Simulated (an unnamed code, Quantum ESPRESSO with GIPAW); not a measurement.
# B14MgO22: from melt to NMR spectrum, part 3 of 3

LAMMPS, the unnamed code and Quantum ESPRESSO with GIPAW; PBE.

So far. Step 1 (Electric field gradients): Valence density in the ab plane at fractional z = 0.342, with atoms of B and Mg and O within 0.2 Å of it. It is the smooth field of the valence electrons, not physical close to the nuclei.

## (4) NMR parameters atom by atom

A spectrum shows classes of sites and no single atoms, so each atom is labelled by its neighbours.

Shifts follow from reference lines fitted to measured solids with this functional and these files. 11B: δ = (94.1 − σ) / 0.982, zero at BF3·OEt2, fitted to 4 measured sites in BN, Ca(BH4)2, CaB2Si2O8 and Na2Al2B2O7, with a scatter of 0.19 ppm (standard error over the points kept); 17O: δ = (263.5 − σ) / 1.182, zero at liquid water, fitted to 7 measured sites in Al2O3, Li2SO4·H2O, MgO, Na2Si2O5 and SiO2, with a scatter of 5.0 ppm (standard error over the points kept). Those crystals were relaxed in atoms and cell by the unnamed code on the PAW set used for this model (soft_1). The σ that goes into the lines is σ_iso plus the shape term of a spherical sample, 7.0 ppm here. No line is used for 25Mg: fewer than four measured compounds were at hand. NaBH4 (an ordered model of a disordered phase, 8 ppm off the line) was left out of the boron fit. Of the shifts, some of 17O (fitted from -8 to 109 ppm) lie beyond the fitted range, where the error can exceed the scatter.

The shieldings hold no macroscopic shape term. Neighbours count within bond cut-offs, each next neighbour once, also across a shared edge; Qn counts bridges to any network cation, and angles are those at anions between two network cations; modifiers count anions within a fixed reach (Li 2.6, Na and Ca 3.0, Sr 3.2, Ba 3.4, K 3.45 Å to O), and bonds to H stay out of an anion's mean; (×n) marks like atoms. Qn is a tetrahedron with n bridging anions; a number in brackets is a coordination number. C_Q is for 11B, 17O and 25Mg.

| atom | surroundings | further | mean bond (Å) | bridge angle (°) | σ_iso (ppm) | span (ppm) | δ_iso (ppm) | C_Q (MHz) | η_Q |
| --- | --- | --- | --- | --- | --- | --- | --- | --- | --- |
| B1 | B[3] | next 3 B | 1.371 | 132 | 73.6 | 15.0 | 13.7 | 2.52 | 0.14 |
| B2 | B[3] | next 3 B | 1.375 | 141 | 76.9 | 10.2 | 10.4 | 2.37 | 0.09 |
| B3 | B[3] | next 2 B | 1.383 | 130 | 73.4 | 73.2 | 13.9 | 2.21 | 0.76 |
| B4 | B[3] | next 3 B | 1.371 | 139 | 78.5 | 22.5 | 8.7 | 2.09 | 0.38 |
| B5 | B[3] | next 3 B | 1.375 | 132 | 75.1 | 9.9 | 12.2 | 2.65 | 0.12 |
| B6 | B[3] | next 3 B | 1.371 | 133 | 75.0 | 18.2 | 12.3 | 2.62 | 0.13 |
| B7 | B[4] | next 4 B | 1.493 | 136 | 88.1 | 11.1 | -1.1 | -0.65 | 0.49 |
| B8 | B[3] | next 3 B | 1.370 | 129 | 72.2 | 18.7 | 15.2 | 2.54 | 0.24 |
| B9 | B[3] | next 3 B | 1.385 | 130 | 74.2 | 23.5 | 13.1 | 2.66 | 0.12 |
| B10 | B[3] | next 3 B | 1.380 | 121 | 70.4 | 18.0 | 17.0 | 2.73 | 0.22 |
| B11 | B[3] | next 3 B | 1.372 | 135 | 75.2 | 10.3 | 12.0 | 2.37 | 0.19 |
| B12 | B[3] | next 3 B | 1.395 | 136 | 75.8 | 47.1 | 11.5 | 2.18 | 0.34 |
| B13 | B[3] | next 3 B | 1.374 | 141 | 77.1 | 20.3 | 10.1 | 2.24 | 0.22 |
| B14 | B[3] | next 3 B | 1.369 | 127 | 73.7 | 11.4 | 13.6 | 2.52 | 0.10 |
| Mg15 | Mg[6] | - | 2.151 | - | 570.4 | 43.7 | - | 9.92 | 0.94 |
| O16 | bridging B-O-B | - | 1.369 | 141 | 150.7 | 142.6 | 89.5 | -7.01 | 0.75 |
| O17 | bridging B-O-B | near 1 Mg | 1.406 | 138 | 158.2 | 167.3 | 83.1 | -6.32 | 0.16 |
| O18 | bridging B-O-B | - | 1.374 | 144 | 171.2 | 113.3 | 72.1 | -6.93 | 0.44 |
| O19 | bridging B-O-B | near 1 Mg | 1.428 | 110 | 155.9 | 127.9 | 85.1 | 6.95 | 0.63 |
| O20 | bridging B-O-B | - | 1.373 | 138 | 145.8 | 191.6 | 93.6 | -6.63 | 0.82 |
| O21 | bridging B-O-B | - | 1.397 | 148 | 165.1 | 182.9 | 77.3 | -7.45 | 0.55 |
| O22 | bridging B-O-B | - | 1.365 | 136 | 148.7 | 170.4 | 91.2 | -6.30 | 0.61 |
| O23 | bridging B-O-B | - | 1.379 | 136 | 121.1 | 159.9 | 114.5 | -6.08 | 0.67 |
| O24 | bridging B-O-B | - | 1.375 | 131 | 157.2 | 209.1 | 84.0 | -6.03 | 0.66 |
| O25 | bridging B-O-B | - | 1.363 | 147 | 157.5 | 158.7 | 83.8 | -6.88 | 0.71 |
| O26 | bridging B-O-B | - | 1.393 | 132 | 151.8 | 136.1 | 88.5 | -6.50 | 0.17 |
| O27 | bridging B-O-B | - | 1.367 | 128 | 144.7 | 118.0 | 94.6 | -6.02 | 0.36 |
| O28 | bridging B-O-B | near 1 Mg | 1.420 | 123 | 139.4 | 151.3 | 99.1 | -5.41 | 0.13 |
| O29 | bridging B-O-B | - | 1.372 | 124 | 154.6 | 212.0 | 86.2 | 8.24 | 0.56 |
| O30 | bridging B-O-B | - | 1.372 | 128 | 139.4 | 107.8 | 99.1 | -6.03 | 0.10 |
| O31 | bridging B-O-B | - | 1.361 | 148 | 160.5 | 217.6 | 81.3 | -7.06 | 0.81 |
| O32 | bridging B-O-B | - | 1.391 | 124 | 141.6 | 150.4 | 97.2 | -5.51 | 0.39 |
| O33 | bridging B-O-B | - | 1.380 | 118 | 153.4 | 181.2 | 87.2 | 6.34 | 0.87 |
| O34 | bridging B-O-B | near 1 Mg | 1.445 | 137 | 163.5 | 136.5 | 78.7 | -6.20 | 0.28 |
| O35 | bridging B-O-B | - | 1.385 | 138 | 160.8 | 192.1 | 80.9 | -6.43 | 0.58 |
| O36 | bridging B-O-B | near 1 Mg | 1.454 | 128 | 157.6 | 149.3 | 83.6 | -5.65 | 0.85 |
| O37 | non-bridging B-O | near 1 Mg | 1.306 | - | 148.0 | 234.8 | 91.8 | 4.21 | 0.54 |

Gathered by surroundings (P_Q = |C_Q| (1 + η²/3)^½):

| nucleus | surroundings | atoms | scale | mean (ppm) | range (ppm) | mean P_Q (MHz) |
| --- | --- | --- | --- | --- | --- | --- |
| 11B | B[3] | 13 | δ_iso | 12.6 | 8.7 to 17.0 | 2.47 |
| 11B | B[4] | 1 | δ_iso | -1.1 | - | 0.67 |
| 17O | non-bridging B-O | 1 | δ_iso | 91.8 | - | 4.40 |
| 17O | bridging B-O-B | 21 | δ_iso | 88.1 | 72.1 to 114.5 | 6.83 |
| 25Mg | Mg[6] | 1 | σ_iso | 570.4 | - | 11.30 |

Simulated spectrum: 11B fast MAS, 11.7 T (159.9 MHz), central transition to second order, lines broadened by 1.8 ppm; rigid lattice, with dipolar and J couplings and satellite transitions left out.

δ (ppm), intensity and a bar:
```
     23.4       0.00 
     22.3       0.00 
     21.3       0.00 
     20.3       0.00 
     19.2       0.00 
     18.2       0.00 
     17.1       0.01 
     16.1       0.02 #
     15.1       0.06 ##
     14.0       0.13 ####
     13.0       0.22 #######
     11.9       0.36 ###########
     10.9       0.58 #################
      9.8       0.80 ########################
      8.8       0.94 ############################
      7.8       1.00 ##############################
      6.7       0.97 #############################
      5.7       0.93 ############################
      4.6       0.88 ##########################
      3.6       0.79 ########################
      2.6       0.65 ####################
      1.5       0.43 #############
      0.5       0.23 #######
     -0.6       0.29 #########
     -1.4       0.43 #############
     -1.6       0.43 #############
     -2.7       0.18 ######
     -3.7       0.05 #
     -4.7       0.02 #
     -5.8       0.01 
     -6.8       0.00 
     -7.9       0.00 
     -8.9       0.00 
    -10.0       0.00 
    -11.0       0.00 
    -12.0       0.00 
    -13.0       0.00
```

Well-separated maxima, weaker and overlapping ones left out (ppm: height): 7.8: 1.00, -1.4: 0.43.

Simulated spectrum: 17O fast MAS, 11.7 T (67.6 MHz), central transition to second order, lines broadened by 8 ppm; rigid lattice, with dipolar and J couplings and satellite transitions left out.

```tsv
δ (ppm)	intensity
155	0.00
145	0.00
135	0.00
125	0.00
115	0.01
105	0.03
96	0.07
86	0.39
76	0.71
66	0.91
56	0.95
46	0.98
36	0.95
26	1.00
25	1.00
16	0.91
6	0.83
-4	0.62
-14	0.43
-23	0.33
-33	0.25
-43	0.20
-53	0.13
-63	0.09
-73	0.06
-83	0.04
-93	0.02
-103	0.02
-113	0.01
-123	0.00
-133	0.00
-143	0.00
-152	0.00
-162	0.00
-172	0.00
-182	0.00
-191	0.00
```

Well-separated maxima, weaker and overlapping ones left out (ppm: height): 25: 1.00.

## (5) Summary of results

| Quantity | Value |
| --- | --- |
| non-bridging anions per network cation | 0.07 |
| share of four-coordinate boron | 1 of 14 |
| 11B, B with 3 neighbours | 13 atoms, mean δ_iso 12.6 ppm, mean P_Q 2.47 MHz |
| 11B, B with 4 neighbours | 1 atom, mean δ_iso -1.1 ppm, mean P_Q 0.67 MHz |
| 17O, non-bridging B-O | 1 atom, mean δ_iso 91.8 ppm, mean P_Q 4.40 MHz |
| 17O, bridging B-O-B | 21 atoms, mean δ_iso 88.1 ppm, mean P_Q 6.83 MHz |
| 25Mg, Mg with 6 neighbours | 1 atom, mean σ_iso 570.4 ppm, mean P_Q 11.30 MHz |

What this shows: The 37 atoms fall into 5 classes of surroundings; 11B covers δ_iso -1.1 to 17.0 ppm over B[3] and B[4]. Higher coordination shields B: the mean shift drops by 14 ppm for each further neighbour, judged on single atoms in some classes. Planar BO3 has the far larger coupling (P_Q 2.5 against 0.7 MHz), which broadens its line and pulls it towards the narrow BO4 line, the more so the weaker the magnet. Non-bridging oxygens have smaller couplings than bridging ones (mean P_Q 4.4 against 6.8 MHz), as their bonds to the modifiers are more ionic. Over the 13 sites of class B[3], δ_iso falls with the mean bridging angle, by 0.36 ppm for each degree (correlation -0.92). A cell this small, quenched at 20 K/ps, samples local units but gives no reliable shares of them. Strain and the lack of motion tend to raise the couplings of tetrahedral and modifier sites above measured ones. In tests on four oxide crystals this set-up gave field gradients 4 to 9 % above those of a second PAW code at oxygen, and 6 % below at Al in corundum. The k mesh (2×2×2, shifted) is coarse and was not converged for this cell.

Wall times in the study that this comes from, which may hold more runs than are used here (PBE, MgB14O22, 37 atoms, k-mesh 2×2×2), on shared hosts:

| program | run | cutoff | hardware | wall time |
| --- | --- | --- | --- | --- |
| unnamed code | SCF and fields at the nuclei | 420 eV | 4 threads of Arm Neoverse V1 | 14 s |

Each time is that of one step. Some steps read the files of earlier runs, which need not all be listed here.

[Banner, clock, file and message-heading lines were taken out of the pw.x and gipaw.x logs.]

[Logs are printed without paths, hosts, clocks, repeated set-up lines and the standing remarks that a program may print on its own settings, such as how far it seeks lower states.]

[Hosts, paths, dates, database ids (printed as entryN), source tags and the programs' standing remarks are cut or masked in the printed files.]

[Where a shifted k mesh is named, it is that of the shielding runs; field gradients and relaxations by the unnamed code can have run on the unshifted mesh.]

[This study's Quantum ESPRESSO runs used a patched development version (8.0dev).]
